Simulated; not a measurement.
# λ, α²F and ρ(T) of Pb (Fm-3m), part 2 of 3

Aim: how strongly do electrons couple to phonons in Pb (Fm-3m), and what resistivity does that give?

DFT PBE, scalar-relativistic, plane waves, PAW.

So far. Step 2 (Relaxation): The largest force is now zero by symmetry and the largest stress component 0.024 GPa, small enough for phonons. Step 3 (Lattice stability: q 2×2×2, k 6×6×6): Among the solved wavevectors the lowest mode, translations apart, is -57.1 cm⁻¹, imaginary. The relaxed cell has a = 5.031 Å (conventional setting).

### Step 4. Lattice stability: q 2×2×2, k 8×8×8

An imaginary mode on so few k-points may come from the sampling, so the phonons are repeated with another k mesh.

The input, input.yaml:

```yaml
crystal:
  lattice:
    - [0.0, 2.5154748451, 2.5154748451]
    - [2.5154748451, 0.0, 2.5154748451]
    - [2.5154748451, 2.5154748451, 0.0]
  atoms:
    - { symbol: Pb, position: [0.0, 0.0, 0.0] }
kpoints:
  mp_grid: { grid: [8, 8, 8] }
hamiltonian:
  xc: pbe
scf:
  occupations: { method: methfessel_paxton, width: 0.2 }
output:
  eigenvalues: true
phonons:
  method: dfpt
  qmesh: [2, 2, 2]
  temperatures: { t_max: 1000, t_step: 50 }
  qpath:
    path:
      - [[0.0, 0.0, 0.0], [0.5, 0.0, 0.5], [0.625, 0.25, 0.625]]
      - [[0.375, 0.375, 0.75], [0.0, 0.0, 0.0], [0.5, 0.5, 0.5], [0.5, 0.25, 0.75], [0.5, 0.0, 0.5]]
    npoints: 10
```

Run with:

```console
dft run input.yaml --threads 4 --pin off --max-ram 10240MiB --backend cpu --events-out ev --progress --plain --runs-dir out
```

Numbers of over 12 decimals in the logs are rounded to 6 here.

The log of the run:

```text
[...]
Crystal: 1 atoms, lattice volume = 31.834 Å³
Basis set: ecut = 420 eV, 609 PW (Γ), exchange–correlation on 48×48×48 points (8 copies of the dense FFT grid, shifted against one another)
Bands: 11, of which v1, the nominal top of the filled ones, is band 7 counted from 1 (6 counted from 0)
Symmetry: 48 space group operations
k-points: 29 of 512
[...]
SCF iter   1: F=—  HF=-11906.429755 eV  |F-HF|=—  |Δ(HF+E_count)|=         —  Δρ=6.53e-4  dr2=8.30e-5  ethr=1.77e-3  ⟨swp⟩=5.4  Hψ=1972  notcnv=0
[...]
SCF iter   7: F=-11906.429342 eV  HF=-11906.429342 eV  |F-HF|=5.46e-12  |Δ(HF+E_count)|=  2.55e-11  S|Δr|=    0.00e0  Δρ=1.09e-7  dr2=5.53e-12  ethr=1.00e-12  ⟨swp⟩=7.1  Hψ=1686  notcnv=0
SCF 1 converged in 7 iterations: F = -11906.429342 eV  dr2 = 5.53e-12
[...]
SCF converged after 7 iterations
[...]
Free energy (F): -11906.429342 eV
[...]
Internal energy: -11906.432660 eV  (E = F + TS)
E sigma→0 (E₀):  -11906.430172 eV
Entropy (-TS):   0.003317 eV (3.317 meV/atom)
Fermi energy:    10.156004 eV
[...]
--- Band table (eV; the first three rows and the last of 29) ---
  k-point 0: bands = [... 3 lower, -6.6638, -6.6638, -1.1653, 17.3022, 17.3022, 17.3022, 19.9775, 20.9939]
  k-point 1: bands = [... 3 lower, -6.6632, -6.6632, -0.8795, 14.6276, 16.9732, 16.9732, 19.4382, 22.2575]
  k-point 2: bands = [... 3 lower, -6.6325, -6.6325, -0.0322, 10.9418, 16.3234, 16.3234, 19.0268, 21.5266]
  k-point 28: bands = [... 3 lower, -6.6219, -6.5167, 3.5853, 8.9815, 8.9815, 10.5638, 20.7424, 22.1462]
[...]
ASR residual: 3.635e-5 → 0.000e0 eV/Å²; symmetrization residual: 6.973e-12 eV/Å²
  ASR residual per site (eV/Å²): 3.63e-5
  Γ frequencies (cm⁻¹): 0.00 0.00 0.00
--- Phonons (arbitrary-q DFPT): 3 irreducible q on the 2×2×2 mesh ---
[...]
interpolated dispersion: 62 rows × 3 modes
[...]
zero-point energy: 0.008673 eV/cell   skipped modes (ω ≤ 0): 3   left out of the sums: 9.39e-5 of the cell's modes: C_V's classical limit lies that fraction below 3 k_B per atom; for a crystal, a wire or a layer, F and S can be off by more, and a phonons.interpolated_qmesh denser along its periods is the remedy for the sampling
```

It took 4 s on 4 threads of Arm Neoverse V1, shared host; peak memory 0.48 GiB; 14 s of CPU time.

Numbers from this step:

* zero point energy: 0.008673 eV/cell
* share of imaginary modes in the plain interpolation between solved wavevectors: 0
* highest frequency, solved or plainly interpolated: 67.51 cm⁻¹
* Debye temperature (second moment): 89 K

Solved on the 2×2×2 mesh alone; all other wavevectors are interpolated. Phonon branches along the path, in cm⁻¹:

```tsv
point	branch 1	branch 2	branch 3
Γ	0	0	0
halfway	35	35	46
X	52	52	68
halfway	51	54	66
U	48	57	62
jump to K	48	57	62
halfway	28	37	49
Γ	0	0	0
halfway	24	24	45
L	34	34	64
halfway	42	48	63
W	51	59	59
halfway	51	54	65
X	52	52	68
```

The phonon branches as a text plot (rows in cm⁻¹):

```
     66 |           *****                                     ***
     63 |         **     **                     ********    **
     60 |        *                             *        ****
     58 |                ******               *          * *
     55 |       *      **   *  *                        *   **
     52 |           ****                     *         *  *******
     49 |         **    **   ** *                     *  *
     46 |      * *        *                 *           *
     44 |                  *   * *                   * *
     41 |       *           *                       ***
     38 |    **              ** *          *       **
     35 |      *                                ****
     32 |                      *  **           *
     30 |   ***                  *        *   *
     27 |                       *            *
     24 |                        ****       *
     21 |  **                            * *
     18 |                         **
     15 |  *                        *     *
     13 |                           **
     10 | *                             **
      7 | *                          *
      4 |                               *
      1 |*                            **
         Γ           X  U|K            Γ         L        W     X
```

Lowest modes at the softest wavevector of the mesh. Modes at q = (0.000, 0.000, 0.500):

```tsv
mode	frequency (cm⁻¹)
1	34.4
2	34.4
3	63.9
```

Displacements in mode 2 (34.4 cm⁻¹), the largest set to 1, in the home cell:
```
Pb1 0.00 1.00 1.00
```

Displacements in mode 3 (63.9 cm⁻¹), the largest set to 1, in the home cell:
```
Pb1 -1.00 -1.00  1.00
```

Among the solved wavevectors the lowest mode, translations apart, is 34.4 cm⁻¹, so these are real on this k mesh.

### Step 5. Coupling and resistivity: q 2×2×2, k 8×8×8, scattering 12×12×12

Phonons, couplings and the Boltzmann equation in one run.

Changes to input.yaml since step 4:

```diff
@@ -24 +24,5 @@
     npoints: 10
+  electrical_resistivity:
+    mesh: [12, 12, 12]
+    temperatures: [20.0, 50.0, 80.0, 100.0, 150.0, 200.0, 273.0, 300.0, 400.0, 500.0, 600.0, 800.0]
+  superconductivity: { mesh: [12, 12, 12] }
```

The log of the run:

```text
[...]
Crystal: 1 atoms, lattice volume = 31.834 Å³
Basis set: ecut = 420 eV, 609 PW (Γ), exchange–correlation on 48×48×48 points (8 copies of the dense FFT grid, shifted against one another)
Bands: 11, of which v1, the nominal top of the filled ones, is band 7 counted from 1 (6 counted from 0)
Symmetry: 48 space group operations
k-points: 29 of 512
[...]
SCF iter   1: F=—  HF=-11906.429755 eV  |F-HF|=—  |Δ(HF+E_count)|=         —  Δρ=6.53e-4  dr2=8.30e-5  ethr=1.77e-3  ⟨swp⟩=5.4  Hψ=1972  notcnv=0
[...]
SCF iter   7: F=-11906.429342 eV  HF=-11906.429342 eV  |F-HF|=5.46e-12  |Δ(HF+E_count)|=  2.55e-11  S|Δr|=    0.00e0  Δρ=1.09e-7  dr2=5.53e-12  ethr=1.00e-12  ⟨swp⟩=7.1  Hψ=1686  notcnv=0
SCF 1 converged in 7 iterations: F = -11906.429342 eV  dr2 = 5.53e-12
[...]
SCF iter   1: F=—  HF=-11906.429755 eV  |F-HF|=—  |Δ(HF+E_count)|=         —  Δρ=6.53e-4  dr2=8.30e-5  ethr=1.77e-3  ⟨swp⟩=5.4  Hψ=1972  notcnv=0
[...]
SCF iter   7: F=-11906.429342 eV  HF=-11906.429342 eV  |F-HF|=1.09e-11  |Δ(HF+E_count)|=  2.55e-11  S|Δr|=    0.00e0  Δρ=1.09e-7  dr2=5.54e-12  ethr=1.00e-12  ⟨swp⟩=3.0  Hψ=784  notcnv=0
SCF 2 converged in 7 iterations: F = -11906.429342 eV  dr2 = 5.54e-12
[...]
SCF converged after 7 iterations
[...]
Free energy (F): -11906.429342 eV
[...]
Internal energy: -11906.432660 eV  (E = F + TS)
E sigma→0 (E₀):  -11906.430172 eV
Entropy (-TS):   0.003317 eV (3.317 meV/atom)
Fermi energy:    10.156004 eV
[...]
--- Band table (eV; the first three rows and the last of 29) ---
  k-point 0: bands = [... 3 lower, -6.6638, -6.6638, -1.1653, 17.3022, 17.3022, 17.3022, 19.9775, 20.9939]
  k-point 1: bands = [... 3 lower, -6.6632, -6.6632, -0.8795, 14.6276, 16.9732, 16.9732, 19.4382, 22.2575]
  k-point 2: bands = [... 3 lower, -6.6325, -6.6325, -0.0322, 10.9418, 16.3234, 16.3234, 19.0268, 21.5266]
  k-point 28: bands = [... 3 lower, -6.6219, -6.5167, 3.5853, 8.9815, 8.9815, 10.5638, 20.7424, 22.1462]
[...]
ASR residual: 3.658e-5 → 0.000e0 eV/Å²; symmetrization residual: 6.973e-12 eV/Å²
  ASR residual per site (eV/Å²): 3.66e-5
  Γ frequencies (cm⁻¹): 0.00 0.00 0.00
--- Phonons (arbitrary-q DFPT): 3 irreducible q on the 2×2×2 mesh ---
[...]
interpolated dispersion: 62 rows × 3 modes
[...]
--- Electrical resistivity: potentials and phonons of a 2×2×2 supercell ---
  scattering by harmonic phonons alone, with no dipole-dipole term; scattering by other electrons, impurities, surfaces and spin disorder is left out, and so is spin–orbit coupling
  the resistivity is that of a variational response, whose dependence on the energy is improved iteratively
  at the Fermi level of each mesh (of a tensor a third of its trace):
           mesh   spin    states/(eV spin)  plasma energy (eV)         λ      λ_tr    ħω_log (meV)
       12×12×12                     0.2719              9.1465    1.1584    0.9636           5.426
          6×6×6                     0.3113              9.1300    1.3838    1.1878           5.489
          3×3×3                     0.3060              8.7071    0.9030    0.6774           5.700
  resistivity on the deck's mesh, µΩ·cm:
     T (K)       trace/3  mesh converged            xx            yy            zz    lowest order   relaxation time
     20.00     3.1921e-1              no     3.1921e-1     3.1921e-1     3.1921e-1       3.9321e-1         3.9879e-1
     50.00      1.8545e0              no      1.8545e0      1.8545e0      1.8545e0        1.9744e0          2.2021e0
     80.00      3.3042e0              no      3.3042e0      3.3042e0      3.3042e0        3.4784e0          3.8925e0
    100.00      4.2312e0              no      4.2312e0      4.2312e0      4.2312e0        4.4482e0          4.9756e0
    150.00      6.4965e0              no      6.4965e0      6.4965e0      6.4965e0        6.8251e0          7.6265e0
    200.00      8.7307e0              no      8.7307e0      8.7307e0      8.7307e0        9.1721e0          1.0244e1
    273.00      1.1970e1              no      1.1970e1      1.1970e1      1.1971e1        1.2577e1          1.4041e1
    300.00      1.3165e1              no      1.3165e1      1.3165e1      1.3165e1        1.3832e1          1.5441e1
    400.00      1.7580e1              no      1.7580e1      1.7580e1      1.7580e1        1.8475e1          2.0621e1
    500.00      2.1988e1              no      2.1988e1      2.1988e1      2.1988e1        2.3115e1          2.5790e1
    600.00      2.6402e1              no      2.6402e1      2.6402e1      2.6402e1        2.7767e1          3.0968e1
    800.00      3.5268e1              no      3.5268e1      3.5268e1      3.5268e1        3.7132e1          4.1364e1
  mean free path at 20 K (of a tensor a third of its trace): 299 nm by what each carries, 255 by the Fermi surface alone
  Hall coefficient in a weak field at 20 K (a third of the trace): 3.172e-11 m³/C (how far it moves between the two finest meshes is not known); by each state's relaxation time: 8.655e-12 m³/C; by a constant relaxation time: -1.568e-11 m³/C
[...]
the resistivity times a path that all electrons share, by the Fermi surface of the deck's mesh alone (a third of the trace): 8.150e-16 Ω·m²
  not converged in the mesh (λ; λ_tr; the resistivity at 20 K by 22.67 %; the resistivity at 50 K by 23.20 %; the resistivity at 80 K by 23.16 %; the resistivity at 100 K by 23.15 %; the resistivity at 150 K by 23.16 %; the resistivity at 200 K by 23.22 %; the resistivity at 273 K by 23.32 %; the resistivity at 300 K by 23.34 %; the resistivity at 400 K by 23.35 %; the resistivity at 500 K by 23.21 %; the resistivity [...]
  vibrations of 8 cells: unjudged by the run; compare a larger repeat
  the changes of the potential over all sites missed a rigid shift's by 0.00 % (the site terms' by 0.14 %)
  between the force constants' wavevectors the phonons are obtained by Fourier interpolation alone: along a vector of fewer than three repeats the shortest translation of the supercell is 7.115 Å, and under 8.894 Å the phonon self-energy is left out by default: enlarge phonons.supercell (under dfpt, phonons.qmesh)
--- Superconductivity: potentials and phonons of a 2×2×2 supercell ---
           mesh         λ    ħω_log (meV)  μ* declared at (meV)
       12×12×12    1.1584           5.426                5.918
          6×6×6    1.3838           5.489                5.936
          3×3×3    0.9030           5.700                6.040
  λ by the species' shares of the modes' patterns: Pb 1.1584
  with the Fermi level up to 8.4 meV (the hardest mode) off, states and modes as they are: density of states 0.2715 to 0.2722 /eV of one spin and cell, λ 1.1553 to 1.1610
  transition temperature on the deck's mesh (K), isotropic and anisotropic, restricted to the Fermi surface (FSR) and over the full bandwidth (FBW), and the last with the density of states resolved in a narrower window:
        μ*   McMillan   Allen–Dynes      iso. FSR      iso. FBW    aniso. FSR    aniso. FBW  narrow window
      0.08      5.821         6.289         6.219         6.219         6.441         6.441          6.441
      0.10      5.392         5.788         5.661         5.661         5.890         5.889          5.889
      0.12      4.967         5.302         5.122         5.122         5.356         5.356          5.356
      0.13      4.757         5.064         4.860         4.860         5.097         5.096          5.096
      0.14      4.547         4.830         4.603         4.603         4.842         4.842          4.842
      0.16      4.135         4.373         4.105         4.105         4.348         4.348          4.348
      0.20      3.337         3.504         3.182         3.182         3.429         3.428          3.428
  isotope coefficients −∂ln Tc/∂ln M under μ* = 0.13, the force constants as they are, of the isotropic transitions restricted to the Fermi surface and over the full bandwidth: Pb 0.455 and 0.455
  gaps at the Fermi level over the full bandwidth under μ* = 0.1, 1.472 K: 0.469 to 1.201 meV
[...]
not converged in the mesh (λ, the transition temperature): between neighbouring meshes, the two finest first, λ moves by 19.46 % and 34.74 % and the anisotropic transition temperature over the full bandwidth at μ* = 0.13 by 29.60 % and 43.17 %; converged means that the two finest part by at most 2.00 % and 5.00 %
  vibrations of 8 cells: unjudged by the run; compare a larger repeat
[...]
```

Elapsed: 23 s, on 4 threads; peak memory 0.49 GiB.

This step gave:

| Property | Result |
| --- | --- |
| resistivity at 300 K | 13.16 μΩ cm |
| coupling constant λ | 1.158 |
| density of states at the Fermi level | 0.2719 states/eV a spin and cell |
| log mean phonon energy ħω_log | 5.426 meV |
| transport coupling constant λ_tr | 0.9636, 0.9636, 0.9636 (xx, yy, zz) |
| Drude plasma energy | 9.146, 9.146, 9.146 eV (xx, yy, zz) |
| resistivity times mean free path | 8.15, 8.15, 8.15 × 10⁻¹⁶ Ω m² (xx, yy, zz) |
| second-moment phonon energy ħω₂ | 5.918 meV |
| coupling λ by branch | 0.358, 0.406, 0.395 (branches by rank of frequency) |

Some points of the scattering mesh along the symmetry lines, up to three branches each (those of largest λ), at most 39 rows; the frequencies are those of the scattering step, which can differ from the solved and plainly interpolated ones; single rows converge slowly. Mode couplings:

```tsv
q1	q2	q3	branch	ħω (meV)	λ_q	half width (meV)
0.0833	0	0.0833	1	1.53	0.52	0.00104
0.0833	0	0.0833	2	1.53	0.52	0.00104
0.0833	0	0.0833	3	2.06	0.793	0.00288
0.1667	0	0.1667	1	3.01	0.379	0.00294
0.1667	0	0.1667	2	3.01	0.379	0.00294
0.1667	0	0.1667	3	4.02	0.447	0.00618
0.25	0	0.25	1	4.36	0.348	0.00565
0.25	0	0.25	2	4.36	0.348	0.00565
0.25	0	0.25	3	5.77	0.497	0.0141
0.3333	0	0.3333	1	5.46	0.307	0.00782
0.3333	0	0.3333	2	5.46	0.307	0.00782
0.3333	0	0.3333	3	7.16	0.438	0.0192
0.4167	0	0.4167	1	6.19	0.264	0.00863
0.4167	0	0.4167	2	6.19	0.264	0.00863
0.4167	0	0.4167	3	8.06	0.365	0.0202
0.5	0	0.5	1	6.45	0.288	0.0102
0.5	0	0.5	2	6.45	0.288	0.0102
0.5	0	0.5	3	8.37	0.504	0.0301
0.5833	0.1667	0.5833	1	6.21	0.1	0.0033
0.5833	0.1667	0.5833	2	6.78	0.672	0.0264
0.5833	0.1667	0.5833	3	8.08	0.415	0.0231
0.25	0.25	0.5	1	4.46	0.314	0.00535
0.25	0.25	0.5	2	5.9	0.223	0.00661
0.25	0.25	0.5	3	7.04	0.578	0.0245
0.0833	0.0833	0.0833	1	1.1	0.66	6.85e-4
0.0833	0.0833	0.0833	2	1.1	0.66	6.85e-4
0.0833	0.0833	0.0833	3	2.05	0.683	0.00245
0.1667	0.1667	0.1667	1	2.13	0.608	0.00236
0.1667	0.1667	0.1667	2	2.13	0.608	0.00236
0.1667	0.1667	0.1667	3	3.96	0.505	0.00676
0.25	0.25	0.25	1	3.01	0.525	0.00407
0.25	0.25	0.25	2	3.01	0.525	0.00407
0.25	0.25	0.25	3	5.6	0.554	0.0148
0.3333	0.3333	0.3333	1	3.69	0.437	0.00508
0.3333	0.3333	0.3333	2	3.69	0.437	0.00508
0.3333	0.3333	0.3333	3	6.86	0.547	0.022
0.4167	0.4167	0.4167	1	4.12	0.376	0.00543
0.4167	0.4167	0.4167	2	4.12	0.376	0.00543
0.4167	0.4167	0.4167	3	7.65	0.399	0.02
```

Some states were left unconverged by the eigensolver. By its own test the run is not converged in the mesh. λ = 1.16 and 13.2 μΩ cm at 300 K. The run's own test puts 23 % between its two finest meshes on the component of the resistivity at 300 K that moves most, so it is not converged. By the run's own test λ moves by 19 % between its two finest scattering meshes.

### Step 6. Coupling and resistivity: q 3×3×3, k 9×9×9, scattering 16×16×16

The next rung changes the q mesh, which sets the reach of the force constants and couplings; the k mesh of the density and its response; the scattering mesh, which samples the Fermi surface; the phonon self-energy between the q points, now taken in.

input.yaml, the sections that differ from step 5:

```yaml
kpoints:
  mp_grid: { grid: [9, 9, 9] }
phonons:
  method: dfpt
  qmesh: [3, 3, 3]
  temperatures: { t_max: 1000, t_step: 50 }
  qpath:
    path:
      - [[0.0, 0.0, 0.0], [0.5, 0.0, 0.5], [0.625, 0.25, 0.625]]
      - [[0.375, 0.375, 0.75], [0.0, 0.0, 0.0], [0.5, 0.5, 0.5], [0.5, 0.25, 0.75], [0.5, 0.0, 0.5]]
    npoints: 10
  electrical_resistivity:
    mesh: [16, 16, 16]
    temperatures: [20.0, 50.0, 80.0, 100.0, 150.0, 200.0, 273.0, 300.0, 400.0, 500.0, 600.0, 800.0]
  superconductivity: { mesh: [16, 16, 16] }
# crystal, hamiltonian, scf, output: as in step 5
```

The log of the run:

```text
[...]
Crystal: 1 atoms, lattice volume = 31.834 Å³
Basis set: ecut = 420 eV, 609 PW (Γ), exchange–correlation on 48×48×48 points (8 copies of the dense FFT grid, shifted against one another)
Bands: 11, of which v1, the nominal top of the filled ones, is band 7 counted from 1 (6 counted from 0)
Symmetry: 48 space group operations
k-points: 35 of 729
[...]
0.13      4.602         4.914         4.697         4.696         4.935         4.934          4.934
      0.14      4.404         4.690         4.452         4.452         4.693         4.692          4.692
      0.16      4.011         4.252         3.979         3.979         4.224         4.224          4.223
      0.20      3.251         3.420         3.100         3.100         3.350         3.349          3.349
[...]
vibrations of 27 cells: unjudged by the run; compare a larger repeat
[...]
[key lines of the parts left out:]
SCF converged after 8 iterations
Free energy (F): -11906.429647 eV
Fermi energy:    10.098758 eV
```

The job ended after 74 s (4 threads; peak memory 2.1 GiB; 4.6 min of CPU time).

Numbers from this step:

- zero point energy: 0.009082 eV/cell
- highest frequency, solved or plainly interpolated: 74.6 cm⁻¹
- Debye temperature (second moment): 95 K
- resistivity at 300 K: 13.85 μΩ cm
- coupling constant λ: 1.174
- density of states at the Fermi level: 0.2633 states/eV a spin and cell
- log mean phonon energy ħω_log: 5.149 meV
- transport coupling constant λ_tr: 0.9929, 0.9929, 0.9929 (xx, yy, zz)
- Drude plasma energy: 9.019, 9.019, 9.019 eV (xx, yy, zz)
- resistivity times mean free path: 8.4, 8.4, 8.4 × 10⁻¹⁶ Ω m² (xx, yy, zz)
- second-moment phonon energy ħω₂: 5.712 meV
- coupling λ by branch: 0.495, 0.372, 0.307 (branches by rank of frequency)

Some states were left unconverged by the eigensolver. By its own test the run is not converged in the mesh. λ = 1.17 and 13.8 μΩ cm at 300 K, against 1.16 and 13.2 in the run with q 2×2×2, k 8×8×8, scattering 12×12×12 (+1.4 % and +5.2 %). A coarser mesh gave an imaginary mode at a wavevector that this mesh lacks.

(Continued in part 3 of 3.)

[Logs are printed without paths, hosts, clocks, repeated set-up lines and the standing remarks that a program may print on its own settings, such as how far it seeks lower states.]

[Hosts, paths, dates, database ids (printed as entryN), source tags and the programs' standing remarks are cut or masked in the printed files.]
